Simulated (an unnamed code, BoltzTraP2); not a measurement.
**Ba2SeS (invented, alpha-NaFeO2 type): deformation potentials from strained cells**

What does a small strain do to the gap and valleys of Ba2SeS (invented, alpha-NaFeO2 type)? The cell was relaxed beforehand at this level; its volume lies 1.0 % over that of the starting entry.

Method: DFT PBE, scalar-relativistic, plane waves, PAW, in the unnamed code.

## Step 1: Set-up

It takes space group R-3m (No. 166, trigonal). Conventional cell: a = 4.625 Å, b = 4.625 Å, c = 22.664 Å, α = 90.00°, β = 90.00°, γ = 120.00°. Nearest to S lie 6 Ba at 3.23 Å. Se has 6 Ba at 3.31 Å nearest. Ba has 3 S at 3.23 Å and 3 Se at 3.31 Å nearest. Farther neighbours and most contacts between anions are not listed.

## Step 2: Tight relaxation

The runs that follow take small differences, which need a base closer to rest than an ordinary relaxation gives.

Contents of input.yaml:

```yaml
crystal:
  lattice:
    - [2.3125344779, 1.3351422361, 7.5546041645]
    - [-2.3125344779, 1.3351422361, 7.5546041645]
    - [0.0, -2.6702849739, 7.5546040758]
  atoms:
    - { symbol: S, position: [1.0, 0.0, 0.0] }
    - { symbol: Se, position: [0.5, 0.5, 0.5] }
    - { symbol: Ba, position: [0.2527681203, 0.2527681203, 0.2527681203] }
    - { symbol: Ba, position: [0.7472318797, 0.7472318797, 0.7472318797] }
kpoints:
  mp_grid: { grid: [9, 9, 9] }
hamiltonian:
  xc: pbe
scf:
  occupations: { method: fixed }
output:
  forces: true
  stress: true
  eigenvalues: true
relax:
  adjacent_minimum: "off"
  f_tol: 0.001
  max_steps: 60
  cell: { stress_tol: 0.01 }
```

Started as:

```console
> dft run input.yaml --threads 2 --pin off --max-ram 5120MiB --backend cpu --events-out ev --progress --plain --runs-dir out
```

Numbers of over 12 decimals in the logs are rounded to 6 here.

Log:

```text
[...]
cell:  # Å, volume = 139.9816 Å³
    - [2.311998, 1.334833, 7.559714]
    - [-2.311998, 1.334833, 7.559714]
    - [0, -2.669666, 7.559714]
  atoms:
    - { symbol: S, position: [1.0, 5.551115123125783e-17, 0.0] }
    - { symbol: Se, position: [0.5, 0.5, 0.5] }
    - { symbol: Ba, position: [0.252754, 0.252754, 0.252754] }
    - { symbol: Ba, position: [0.747246, 0.747246, 0.747246] }
[key lines of the parts left out:]
SCF converged after 5 iterations
Free energy (F): -18278.631725 eV
Fermi energy:    5.958089 eV
P = ⅓ Tr σ = -0.0006 GPa (-0.006 kbar)
```

Wall time 17 s (2 threads of AMD EPYC 9R45, shared host); peak memory 0.66 GiB.

Little changed from the start: no atom moved by 0.005 Å and no cell edge by 0.1 %.

Numbers from this step:

- free energy: -18278.6317 eV
- pressure: -5.86e-4 GPa
- energy per atom: -4569.6579 eV
- volume per atom: 35.00 Å³
- VBM k: 0, 0, 0
- CBM k: 0.1111, -0.4444, -0.4444
- gap on the ground-state mesh: 2.113 eV
- direct gap on the ground-state mesh: 2.293 eV

## Step 3: Effective masses

The curvature is taken from levels at small steps around each extremum, in 13 directions and at two step lengths.

Contents of input.yaml:

```yaml
crystal:
  lattice:
    - [2.3119980054, 1.3348325034, 7.5597139879]
    - [-2.3119980054, 1.3348325034, 7.5597139879]
    - [0.0, -2.669665509, 7.5597138992]
  atoms:
    - { symbol: S, position: [1.0, 0.0, 0.0] }
    - { symbol: Se, position: [0.5, 0.5, 0.5] }
    - { symbol: Ba, position: [0.252753963, 0.252753963, 0.252753963] }
    - { symbol: Ba, position: [0.747246037, 0.747246037, 0.747246037] }
kpoints:
  mp_grid: { grid: [9, 9, 9] }
hamiltonian:
  xc: pbe
scf:
  occupations: { method: gaussian, width: 0.01 }
  n_extra_bands: 10
output:
  eigenvalues: true
  eigenstates:
    kpoints:
      - [0.0, -0.5, -0.5]
      - [0.002943727, -0.502943727, -0.5]
      - [0.001699562, -0.498300438, -0.503399124]
      - [0.009625327, -0.490374673, -0.490374673]
      - [0.003283301, -0.500879758, -0.502403543]
      - [0.000879758, -0.503283301, -0.497596457]
      - [0.008887663, -0.495275396, -0.493193866]
      - [-0.004724604, -0.508887663, -0.506806134]
      [... 151 more points cut here ...]
checkpoint:
  read: start.run
  write: ck
  compress: false
  write_wavefunctions: false
  write_every: 100000
```

Log:

```text
Warning: checkpoint.read: basis.xc_grid differs: saved 2, current 1 (points along each axis for each point of the dense box; where the key is left out runs that use forces, runs that use the stress, dielectric runs by a finite field, finite-displacement phonons, runs of phonons.displacement_patterns under a GGA or a meta-GGA, phonons by method: dfpt, dielectric runs by the response, runs on support functions, runs on [...]
[...]
--- Band table (eV; the first three rows and the last of 85) ---
  k-point 0: bands = [... 17 lower, 4.8896, 5.9099, 5.9581, 5.9581, 9.2041, 9.6938, 9.6938, 9.6972, ... 6 higher]
  k-point 1: bands = [... 17 lower, 4.9661, 5.5672, 5.8248, 5.8861, 9.5312, 9.5779, 9.9316, 9.9334, ... 6 higher]
  k-point 2: bands = [... 17 lower, 5.0080, 5.2614, 5.6087, 5.7265, 9.2876, 10.1376, 10.3648, 10.5671, ... 6 higher]
  k-point 84: bands = [... 17 lower, 5.0969, 5.3668, 5.6086, 5.6163, 9.3635, 9.7932, 10.3593, 10.5766, ... 6 higher]
[key lines of the parts left out:]
SCF converged after 2 iterations
Free energy (F): -18278.631771 eV
Fermi energy:    7.014631 eV
```

Run time: 7.6 s. Hardware: 2 threads; peak memory 0.66 GiB; 15 s of CPU time.

This step gave:

```
free energy                     : -18278.6318 eV
gap                             : 2.080 eV
least direct gap at the extrema : 2.257 eV
```

Principal masses from central differences at 0.008 and 0.03 1/Å; none where several bands meet, where no mass tensor could be fitted or where the gap at the point is too small for a parabola. Band extrema:

```csv
band,point,k1,k2,k3,valleys in the zone,degeneracy,E - E_VBM (eV),direct gap there (eV),m1 (m_e),m2 (m_e),m3 (m_e),DOS mass of one valley (m_e),conductivity mass (m_e),non-parabolicity (1/eV)
conduction,F,0,-0.5,-0.5,3,1,2.08,2.257,0.325,0.329,1.31,0.52,0.436,-
valence,Γ,0,0,0,1,2,0,3.246,-,-,-,-,-,-
valence,F,0,-0.5,-0.5,3,1,-0.1771,2.257,0.365,0.836,14.3,1.63,0.748,-
```

The refined gap is 2.080 eV, 33 meV under the value on the ground-state mesh, which misses an extremum. Spin–orbit coupling is left out, and with these heavy atoms it can move the edges and change the masses.

## Step 4: Strained cell: uniform, +0.5 %

Uniform scaling of the cell gives the volume potentials and the stiffness against it.

The cell differs from the one that the last finished run ended in (a 8.017 → 8.057 Å, b 8.017 → 8.057 Å, c 8.017 → 8.057 Å).

Contents of input.yaml:

```yaml
crystal:
  lattice:
    - [2.3235579954, 1.3415066659, 7.5975125578]
    - [-2.3235579954, 1.3415066659, 7.5975125578]
    - [0.0, -2.6830138365, 7.5975124687]
  atoms:
    - { symbol: S, position: [1.0, 0.0, 0.0] }
    - { symbol: Se, position: [0.5, 0.5, 0.5] }
    - { symbol: Ba, position: [0.252753963, 0.252753963, 0.252753963] }
    - { symbol: Ba, position: [0.747246037, 0.747246037, 0.747246037] }
kpoints:
  mp_grid: { grid: [6, 6, 6] }
hamiltonian:
  xc: pbe
scf:
  occupations: { method: gaussian, width: 0.01 }
  n_extra_bands: 8
output:
  forces: true
  stress: true
  eigenvalues: true
  eigenstates:
    kpoints: [[0.0, 0.5, 0.5], [0.5, 0.0, 0.5], [0.5, 0.5, 0.0], [0.0, 0.0, 0.0]]
  write_potential: true
  volumetric_format: npy
relax:
  adjacent_minimum: "off"
  f_tol: 0.002
  max_steps: 30
```

Log:

```text
[...]
--- Relaxed structure (3 steps of the walk, 2 accepted, 0 SCFs on fresh bases) ---
  F+E_penalty+E_count = -18278.62781633 eV   max|allowed force component| = 5.633e-6 eV/Å
  atoms:
    - { symbol: S, position: [1.0, 5.551115123125783e-17, 0.0] }
    - { symbol: Se, position: [0.500000, 0.500000, 0.500000] }
    - { symbol: Ba, position: [0.252728, 0.252728, 0.252728] }
    - { symbol: Ba, position: [0.747272, 0.747272, 0.747272] }
[key lines of the parts left out:]
SCF converged after 4 iterations
Free energy (F): -18278.627816 eV
Fermi energy:    6.866385 eV
P = ⅓ Tr σ = -0.5594 GPa (-5.594 kbar)
```

Wall time 4.9 s (2 threads); peak memory 0.55 GiB; 9.3 s of CPU time.

Hardly anything moved in the relaxation; the energy changed by under 0.2 meV an atom.

From the run's Fermi level; bands 1 to 21 are filled. Levels at the listed points:

```csv
k1,k2,k3,band 19 (eV),band 20 (eV),band 21 (eV),band 22 (eV),band 23 (eV),band 24 (eV)
0,0.5,0.5,-1.703,-1.266,-1.234,1.051,4.059,4.28
0.5,0,0.5,-1.703,-1.266,-1.234,1.051,4.059,4.28
0.5,0.5,0,-1.703,-1.266,-1.234,1.051,4.059,4.28
0,0,0,-1.098,-1.051,-1.051,2.127,2.68,2.68
```

The pressure is -0.56 GPa.

## Step 5: Strained cell: uniform, -0.5 %

The same strain reversed: the difference of the two runs gives the linear term.

The cell differs from the one that the last finished run ended in (a 8.057 → 7.977 Å, b 8.057 → 7.977 Å, c 8.057 → 7.977 Å).

Changes to input.yaml since step 4:

```diff
@@ -2,5 +2,5 @@
   lattice:
-    - [2.3235579954, 1.3415066659, 7.5975125578]
-    - [-2.3235579954, 1.3415066659, 7.5975125578]
-    - [0.0, -2.6830138365, 7.5975124687]
+    - [2.3004380154, 1.3281583409, 7.5219154179]
+    - [-2.3004380154, 1.3281583409, 7.5219154179]
+    - [0.0, -2.6563171814, 7.5219153297]
   atoms:
```

Log:

```text
[...]
Crystal: 4 atoms, lattice volume = 137.892 Å³
Basis set: ecut = 420 eV, 2713 PW (Γ), FFT grids on a1−a2, a2, −a2+a3, exchange–correlation on 64×108×64 points (8 copies of the dense FFT grid, shifted against one another)
Bands: 29, of which v1, the nominal top of the filled ones, is band 21 counted from 1 (20 counted from 0)
Symmetry: 12 space group operations
[...]
--- Relaxed structure (3 steps of the walk, 2 accepted, 0 SCFs on fresh bases) ---
  F+E_penalty+E_count = -18278.62767680 eV   max|allowed force component| = 1.139e-4 eV/Å
  atoms:
    - { symbol: S, position: [1.0, -5.551115123125783e-17, -5.551115123125783e-17] }
    - { symbol: Se, position: [0.5, 0.5, 0.5] }
    - { symbol: Ba, position: [0.252778, 0.252778, 0.252778] }
    - { symbol: Ba, position: [0.747222, 0.747222, 0.747222] }
[key lines of the parts left out:]
SCF converged after 4 iterations
Free energy (F): -18278.627677 eV
Fermi energy:    7.132544 eV
P = ⅓ Tr σ = 0.6016 GPa (6.016 kbar)
```

Wall time 5 s (2 threads); peak memory 0.54 GiB.

Hardly anything moved in the relaxation; the energy changed by under 0.2 meV an atom.

From the run's Fermi level; bands 1 to 21 are filled. Levels at the listed points:

```csv
k1,k2,k3,band 19 (eV),band 20 (eV),band 21 (eV),band 22 (eV),band 23 (eV),band 24 (eV)
0,0.5,0.5,-1.655,-1.232,-1.199,1.029,4.154,4.404
0.5,0,0.5,-1.655,-1.232,-1.199,1.029,4.154,4.404
0.5,0.5,0,-1.655,-1.232,-1.199,1.029,4.154,4.404
0,0,0,-1.078,-1.029,-1.029,2.287,2.711,2.711
```

The pressure is 0.60 GPa.

## Step 6: Strained cell: along x, +0.5 %

A stretch along x gives the potentials and stresses for that axis.

The cell differs from the one that the last finished run ended in (a 7.977 → 8.021 Å, b 7.977 → 8.021 Å, c 7.977 → 8.017 Å).

Changes to input.yaml since step 5:

```diff
@@ -2,5 +2,5 @@
   lattice:
-    - [2.3004380154, 1.3281583409, 7.5219154179]
-    - [-2.3004380154, 1.3281583409, 7.5219154179]
-    - [0.0, -2.6563171814, 7.5219153297]
+    - [2.3235579954, 1.3348325034, 7.5597139879]
+    - [-2.3235579954, 1.3348325034, 7.5597139879]
+    - [0.0, -2.669665509, 7.5597138992]
   atoms:
```

Log:

```text
[...]
Crystal: 4 atoms, lattice volume = 140.681 Å³
Basis set: ecut = 420 eV, 2759 PW (Γ), FFT grids on a1−a2, a2, −a2+a3, exchange–correlation on 64×108×64 points (8 copies of the dense FFT grid, shifted against one another)
Bands: 29, of which v1, the nominal top of the filled ones, is band 21 counted from 1 (20 counted from 0)
Symmetry: 4 space group operations
[...]
--- Relaxed structure (2 steps of the walk, 2 accepted, 0 SCFs on fresh bases) ---
  F+E_penalty+E_count = -18278.63082553 eV   max|allowed force component| = 1.518e-3 eV/Å
  atoms:
    - { symbol: S, position: [1.0, 5.551115123125783e-17, 0.0] }
    - { symbol: Se, position: [0.500000, 0.500000, 0.500000] }
    - { symbol: Ba, position: [0.252645, 0.252645, 0.252931] }
    - { symbol: Ba, position: [0.747355, 0.747355, 0.747069] }
[key lines of the parts left out:]
SCF converged after 4 iterations
Free energy (F): -18278.630826 eV
Fermi energy:    6.955507 eV
P = ⅓ Tr σ = -0.1901 GPa (-1.901 kbar)
```

Wall time 6.6 s (2 threads); peak memory 0.62 GiB; 13 s of CPU time.

No atom moved by 0.005 Å in the relaxation.

From the run's Fermi level; bands 1 to 21 are filled. Levels at the listed points:

```csv
k1,k2,k3,band 19 (eV),band 20 (eV),band 21 (eV),band 22 (eV),band 23 (eV),band 24 (eV)
0,0.5,0.5,-1.693,-1.255,-1.222,1.043,4.089,4.314
0.5,0,0.5,-1.693,-1.255,-1.222,1.043,4.089,4.314
0.5,0.5,0,-1.682,-1.252,-1.236,1.041,4.089,4.324
0,0,0,-1.089,-1.055,-1.041,2.178,2.665,2.701
```

## Step 7: Strained cell: along x, -0.5 %

The same strain reversed: the difference of the two runs gives the linear term.

The cell differs from the one that the last finished run ended in (γ 33.7 → 33.4°; other edges change by under 0.2 %).

Changes to input.yaml since step 6:

```diff
@@ -2,4 +2,4 @@
   lattice:
-    - [2.3235579954, 1.3348325034, 7.5597139879]
-    - [-2.3235579954, 1.3348325034, 7.5597139879]
+    - [2.3004380154, 1.3348325034, 7.5597139879]
+    - [-2.3004380154, 1.3348325034, 7.5597139879]
     - [0.0, -2.669665509, 7.5597138992]
```

Log:

```text
[...]
Crystal: 4 atoms, lattice volume = 139.282 Å³
Basis set: ecut = 420 eV, 2735 PW (Γ), FFT grids on a1−a2, a2, −a2+a3, exchange–correlation on 64×108×64 points (8 copies of the dense FFT grid, shifted against one another)
Bands: 29, of which v1, the nominal top of the filled ones, is band 21 counted from 1 (20 counted from 0)
Symmetry: 4 space group operations
[...]
--- Relaxed structure (2 steps of the walk, 2 accepted, 0 SCFs on fresh bases) ---
  F+E_penalty+E_count = -18278.63080603 eV   max|allowed force component| = 7.118e-4 eV/Å
  atoms:
    - { symbol: S, position: [1.0, 5.551115123125783e-17, 5.551115123125783e-17] }
    - { symbol: Se, position: [0.500000, 0.500000, 0.500000] }
    - { symbol: Ba, position: [0.252855, 0.252855, 0.252573] }
    - { symbol: Ba, position: [0.747145, 0.747145, 0.747427] }
[key lines of the parts left out:]
SCF converged after 4 iterations
Free energy (F): -18278.630806 eV
Fermi energy:    7.047441 eV
P = ⅓ Tr σ = 0.1965 GPa (1.965 kbar)
```

It took 6.5 s on 2 threads; peak memory 0.62 GiB; 13 s of CPU time.

Hardly anything moved in the relaxation; the energy changed by under 0.2 meV an atom.

From the run's Fermi level; bands 1 to 21 are filled. Levels at the listed points:

```csv
k1,k2,k3,band 19 (eV),band 20 (eV),band 21 (eV),band 22 (eV),band 23 (eV),band 24 (eV)
0,0.5,0.5,-1.673,-1.25,-1.217,1.031,4.118,4.361
0.5,0,0.5,-1.673,-1.25,-1.217,1.031,4.118,4.361
0.5,0.5,0,-1.685,-1.252,-1.204,1.032,4.117,4.352
0,0,0,-1.093,-1.045,-1.031,2.227,2.683,2.688
```

(Part 1 of 2 ends here.)

[Launcher and loader lines and one remark on files are left out of these logs.]

[Logs are printed without paths, hosts, clocks, repeated set-up lines and the standing remarks that a program may print on its own settings, such as how far it seeks lower states.]

[Hosts, paths, dates, database ids (printed as entryN), source tags and the programs' standing remarks are cut or masked in the printed files.]
